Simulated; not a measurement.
## Atom list for Generalised stacking fault on (110) of a LiCl-LiBr solid solution (56 atoms)

Rock-salt LiCl lattice (a = 5.2663 Å, the value set for the mixture), cell with z along [110], 2 x 1 x 7 periods; the third cell vector is tilted by 0.333 of 1/2[1-10] and lengthened by 0.2 Å, so the cell holds one fault; displaced by a Gaussian of 0.01 Å; 10 of 28 Cl sites given to Br at random (lattice constant by Vegard's rule between LiCl and LiBr).

This is the geometry as built. Method: Kohn-Sham DFT, PBE, PAW (set soft_2), plane waves; cutoff 420 eV, k-mesh 2×3×1, gaussian smearing of 0.025 eV.

Cell vectors (Å):

```
7.448 0.000 0.000
0.000 5.266 0.000
1.241 0.000 26.267
```

Positions (Å):

```
1 Li 7.461 0.011 26.057
2 Br 5.585 0.007 1.861
3 Li 7.450 5.261 3.716
4 Cl 5.577 0.012 5.574
5 Li 7.454 0.005 7.434
6 Cl 5.579 0.003 9.297
7 Li 7.437 0.003 11.167
8 Cl 5.586 0.010 13.038
9 Li 7.462 0.002 14.885
10 Cl 5.594 0.005 16.746
11 Li 7.458 0.004 18.608
12 Cl 5.587 5.256 20.475
13 Li 7.443 5.265 22.329
14 Cl 5.584 0.005 24.172
15 Li 3.737 0.022 26.072
16 Br 1.869 0.023 1.856
17 Li 3.715 0.006 3.703
18 Cl 1.850 0.013 5.584
19 Li 3.718 0.005 7.440
20 Br 1.853 5.248 9.281
21 Li 3.714 0.011 11.160
22 Cl 1.874 5.257 13.021
23 Li 3.726 0.002 14.883
24 Cl 1.878 0.005 16.754
25 Li 3.733 5.263 18.610
26 Cl 1.862 5.262 20.460
27 Li 3.693 5.258 22.326
28 Cl 1.860 5.246 24.203
29 Li 1.883 2.661 1.852
30 Cl 7.469 2.631 3.704
31 Li 1.865 2.639 5.574
32 Cl 7.448 2.639 7.441
33 Li 1.852 2.622 9.292
34 Br 7.427 2.623 11.159
35 Li 1.876 2.625 13.011
36 Cl 7.445 2.616 14.881
37 Li 1.887 2.631 16.754
38 Cl 7.437 2.653 18.601
39 Li 1.863 2.635 20.471
40 Cl 7.455 2.632 22.343
41 Li 1.850 2.640 24.198
42 Cl 7.459 2.638 26.045
43 Li 5.594 2.648 1.860
44 Br 3.718 2.633 3.728
45 Li 5.585 2.626 5.565
46 Br 3.725 2.648 7.427
47 Li 5.595 2.628 9.304
48 Br 3.710 2.648 11.159
49 Li 5.591 2.624 13.034
50 Cl 3.715 2.627 14.901
51 Li 5.586 2.626 16.750
52 Br 3.723 2.631 18.610
53 Li 5.585 2.633 20.476
54 Br 3.707 2.641 22.327
55 Li 5.578 2.620 24.189
56 Br 3.718 2.654 26.066
```

Q: Give the force and the charge of every atom.

Columns: atom, q, fx, fy, fz (forces in eV/Å, q the Löwdin charge in e).

```
1 0.68 0.380 -0.001 -1.558
2 -0.56 -0.483 -0.010 1.360
3 0.66 -0.006 0.008 0.185
4 -0.63 0.082 -0.015 0.020
5 0.67 -0.147 0.000 -0.144
6 -0.63 0.025 0.008 -0.008
7 0.65 -0.119 -0.019 0.112
8 -0.63 -0.004 -0.028 0.029
9 0.69 -0.013 0.000 0.014
10 -0.63 0.027 -0.013 -0.021
11 0.69 -0.013 -0.005 -0.012
12 -0.63 0.059 0.033 -0.004
13 0.69 -0.008 -0.002 0.007
14 -0.63 0.051 0.010 0.139
15 0.65 0.417 -0.009 -1.685
16 -0.56 -0.676 -0.027 1.650
17 0.64 0.002 -0.005 0.201
18 -0.63 -0.053 -0.018 -0.025
19 0.65 0.137 0.012 -0.137
20 -0.55 -0.036 0.065 0.039
21 0.65 0.128 -0.001 0.118
22 -0.63 -0.027 0.015 0.075
23 0.69 0.008 -0.001 0.015
24 -0.63 -0.057 -0.012 -0.044
25 0.66 0.006 0.001 -0.012
26 -0.63 -0.072 0.021 0.029
27 0.66 0.022 0.022 0.006
28 -0.63 -0.067 0.065 0.088
29 0.64 -0.551 -0.006 1.605
30 -0.63 -0.049 0.037 -0.024
31 0.66 -0.266 -0.002 0.017
32 -0.63 -0.041 -0.012 -0.077
33 0.63 -0.118 -0.004 -0.130
34 -0.54 0.015 0.029 0.058
35 0.66 -0.027 0.003 0.276
36 -0.63 0.016 0.037 0.027
37 0.67 -0.153 0.000 -0.143
38 -0.63 0.027 -0.042 0.025
39 0.66 -0.263 0.001 -0.012
40 -0.63 -0.024 -0.012 -0.035
41 0.66 -0.229 0.002 0.068
42 -0.64 0.244 -0.015 -0.897
43 0.66 -0.001 -0.009 0.581
44 -0.54 0.044 0.038 -0.125
45 0.66 0.258 0.002 0.025
46 -0.54 0.045 -0.042 -0.008
47 0.65 0.094 0.003 -0.152
48 -0.55 0.068 -0.044 0.076
49 0.66 -0.010 0.001 0.255
50 -0.63 0.016 0.016 -0.036
51 0.67 0.137 0.002 -0.131
52 -0.54 0.015 -0.001 -0.018
53 0.66 0.251 0.002 -0.005
54 -0.54 0.036 -0.050 0.021
55 0.66 0.254 0.007 0.069
56 -0.56 0.649 -0.033 -1.747
```

The cell is under 6 Å thick along one periodic direction, so every atom has periodic images of itself close by, which move with it. The Löwdin charges lack the electrons that the projection spills, 0.031 e an atom on average.

The r.m.s. force component is 0.340 eV/Å; the longest force, 1.86 eV/Å, acts on Br56.

[Logs are printed without paths, hosts, clocks, repeated set-up lines and the standing remarks that a program may print on its own settings, such as how far it seeks lower states.]

Cost of the run (SCF and DOS, PBE, Li14Br5Cl9, 56 atoms, k-mesh 2×3×1, cutoff 420 eV): 42 s of wall time on 4 threads of Intel Xeon Platinum 8259CL at 2.50GHz (Skylake/Cascade Lake), shared host.

[Hosts, paths, dates, database ids (printed as entryN), source tags and the programs' standing remarks are cut or masked in the printed files.]
